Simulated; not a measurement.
# Ba(110) slab, 5 layers: phonon inputs changed

Aim: a phonon run on Ba(110) slab, 5 layers at the usual settings, then tests of other inputs against it.

Calculated with an electronic-structure code; DFT LDA, scalar-relativistic, plane waves, PAW.

This is a report of a sequence of runs, with most program output left out.

**1. Starting point**

The cell holds 5 atoms: 5 Ba. Its edges and angles: a = 4.127 Å, b = 4.127 Å, c = 52.197 Å, α = 90.0°, β = 90.0°, γ = 67.8°. Vacuum lies along c.

**2. Linear response at the zone centre**

The cell comes from relaxations at this level that are not shown. The zone centre comes first: it holds the modes that light can see, as far as symmetry allows. No field response is asked, since the mesh shows no gap.

input.yaml reads:

```yaml
crystal:
  lattice:
    - [2.3015134773, 3.4258914366, 0.0]
    - [-2.3015134773, 3.4258914366, 0.0]
    - [0.0, 0.0, 52.1974011064]
  atoms:
    - { symbol: Ba, position: [0.0, 0.0, 0.1311883951] }
    - { symbol: Ba, position: [0.5, 0.5, 0.1954043717] }
    - { symbol: Ba, position: [0.0, 0.0, 0.2605369178] }
    - { symbol: Ba, position: [0.5, 0.5, 0.3256694639] }
    - { symbol: Ba, position: [0.0, 0.0, 0.3898854405] }
  periodic: [true, true, false]
kpoints:
  mp_grid: { grid: [8, 8, 1] }
hamiltonian:
  xc: lda
scf:
  occupations: { method: methfessel_paxton, width: 0.15 }
output:
  eigenvalues: true
phonons:
  method: dfpt
```

Run with:

```sh
$ dft run input.yaml --threads 8 --pin off --max-ram 14336MiB --backend cpu --events-out ev --progress --plain --runs-dir out
```

Elapsed: 2.5 min, on 8 threads of Arm Neoverse V2, shared host; peak memory 3.4 GiB.

Numbers from this step:

```yaml
gap_on_the_k_mesh: 0 eV
sum_rule_residual_before_enforcement: 5.75e-5 eV/Å²
point_group: mmm
area_per_atom: 3.154 Å²
highest_optical_mode_at_the_zone_centre_no_lo_to_term: 79.43 cm⁻¹
lowest_optical_zone_centre_mode: 7.46 cm⁻¹
```

Patterns of degenerate modes are one choice out of their space. Modes at Γ:

| mode | frequency (cm⁻¹) | symmetry |
| --- | --- | --- |
| 1 | 0.0 | acoustic |
| 2 | 0.0 | acoustic |
| 3 | 0.0 | acoustic |
| 4 | 7.5 | B3g |
| 5 | 13.8 | B2u |
| 6 | 15.4 | B3g |
| 7 | 16.9 | B2g |
| 8 | 17.6 | B2u |
| 9 | 23.9 | Ag |
| 10 | 32.5 | B3u |
| 11 | 43.6 | B2g |
| 12 | 46.7 | B1u |
| 13 | 50.8 | B3u |
| 14 | 67.5 | Ag |
| 15 | 79.4 | B1u |

Displacements in mode 5 (13.8 cm⁻¹), the largest set to 1:
```
Ba1  0.00 -0.77  0.00
Ba2  0.00  0.27  0.00
Ba3  0.00  1.00  0.00
Ba4  0.00  0.27  0.00
Ba5  0.00 -0.77  0.00
```

Displacements in mode 15 (79.4 cm⁻¹), the largest set to 1:
```
Ba1  0.00  0.00  0.38
Ba2  0.00  0.00 -0.88
Ba3  0.00  0.00  1.00
Ba4  0.00  0.00 -0.88
Ba5  0.00  0.00  0.38
```

Before it was imposed, the acoustic sum rule was missed by 5.8e-5 eV/Å². Small misses are needed for a sound result but don't prove that mesh and cutoff are converged. The lowest optical mode is real, 7.5 cm⁻¹.

**3. Phonons on a q mesh**

Stability and thermal properties need the whole zone. Linear response on a 2×2×1 q mesh gives force constants as far as a supercell of that size would.

Changes to input.yaml since step 2:

```diff
@@ -22 +22,6 @@
   method: dfpt
+  qmesh: [2, 2, 1]
+  temperatures: { t_max: 1000, t_step: 50 }
+  qpath:
+    path: [[0.0, 0.0, 0.0], [0.5, 0.5, 0.0], [0.63717123, 0.36282877, 0.0]]
+    npoints: 10
```

It took 9.5 min on 8 threads; peak memory 4.2 GiB; 72 min of CPU time.

This step gave:

| Item | Value |
| --- | --- |
| sum-rule residual before enforcement | 6.23e-5 eV/Å² |
| lowest frequency on the path | -2.632 cm⁻¹ |
| highest frequency on the path or at a solved wavevector | 85.53 cm⁻¹ |
| mean frequency | 52.3 cm⁻¹ |
| lowest mode on the q mesh (acoustic modes at Γ apart) | 7.46 cm⁻¹ |
| zero-point energy per atom | 9.71 meV |
| heat capacity at 300 K | 24.76 J/(mol atoms K) |
| vibrational entropy at 300 K | 61.61 J/(mol atoms K) |

Frequencies (cm⁻¹) solved at each irreducible wavevector; negative means imaginary. Frequencies by wavevector, by row:

| q in reciprocal lattice units | star | mode 1 | mode 2 | mode 3 | mode 4 | mode 13 | mode 14 | mode 15 |
| --- | --- | --- | --- | --- | --- | --- | --- | --- |
| 0 0 0 | 1 | 0 | 0 | 0 | 7.5 | 50.8 | 67.5 | 79.4 |
| 0 -0.5 0 | 2 | 28.1 | 28.2 | 30.5 | 32.9 | 80.9 | 82.5 | 85.5 |
| -0.5 -0.5 0 | 1 | 16.7 | 22.2 | 39.1 | 52.5 | 79.2 | 84 | 85 |

Symmetry leaves 3 wavevectors to solve. The lowest mode among them, the acoustic zeros apart, lies at Γ and is real, 7.5 cm⁻¹.

**4. Test: field response on**

The change under test: field response on. The response to a static field needs a gap. Against the base run the input also has no q mesh and a cap on SCF iterations.

Changes to input.yaml since step 3:

```diff
@@ -18,2 +18,3 @@
   occupations: { method: methfessel_paxton, width: 0.15 }
+  max_iter: 70
 output:
@@ -22,6 +23,2 @@
   method: dfpt
-  qmesh: [2, 2, 1]
-  temperatures: { t_max: 1000, t_step: 50 }
-  qpath:
-    path: [[0.0, 0.0, 0.0], [0.5, 0.5, 0.0], [0.63717123, 0.36282877, 0.0]]
-    npoints: 10
+  dielectric: true
```

Elapsed: 16 s, on 8 threads; peak memory 2.3 GiB.

The run ended with an error after its SCF cycle had converged; no result of it is taken.

The fault put into the input: a field response asked of a metal.

**5. Test: coarser exchange-correlation grid**

The change under test: coarser exchange-correlation grid. A coarse grid for exchange and correlation breaks translation symmetry slightly, which shows in the acoustic modes.

Changes to input.yaml since step 4:

```diff
@@ -18,3 +18,2 @@
   occupations: { method: methfessel_paxton, width: 0.15 }
-  max_iter: 70
 output:
@@ -23,2 +22,8 @@
   method: dfpt
-  dielectric: true
+  qmesh: [2, 2, 1]
+  temperatures: { t_max: 1000, t_step: 50 }
+  qpath:
+    path: [[0.0, 0.0, 0.0], [0.5, 0.5, 0.0], [0.63717123, 0.36282877, 0.0]]
+    npoints: 10
+basis:
+  xc_grid: 1
```

Elapsed: 7.6 min, on 8 threads; peak memory 4 GiB.

The run was cut off at the time limit after its SCF cycle had converged; no result of it is taken.

The program's message: “Warning: rende”

**6. Summary of results**

* highest optical mode at the zone centre (no LO-TO term), base: 79.4 cm⁻¹
* lowest optical zone-centre mode, base: 7.5 cm⁻¹

What this shows: With field response on the run ended with an error: a field response asked of a metal. With coarser exchange-correlation grid the run was stopped at its time limit after 455 s, which says nothing on the setting. The q mesh stands for a supercell only 8.3 Å across, so branches between the solved wavevectors are rough. With no gap, or one that is small against the smearing, the frequencies hang on the k mesh and the smearing, most of all near Kohn anomalies. In a sheet or slab the interpolated bending branch near Γ is rough, since the rotational sum rule isn't imposed. An optical mode within 15 cm⁻¹ of zero is at the mercy of small errors in the force constants, and even its sign is uncertain. Spin-orbit coupling is left out, which can matter for the heavy elements here. The starting cell was built on a prototype and not taken from a measurement. These are harmonic frequencies at zero temperature: anharmonic shifts, linewidths and thermal expansion are left out.

[Logs are printed without paths, hosts, clocks, repeated set-up lines and the standing remarks that a program may print on its own settings, such as how far it seeks lower states.]

[Hosts, paths, dates, database ids (printed as entryN), source tags and the programs' standing remarks are cut or masked in the printed files.]
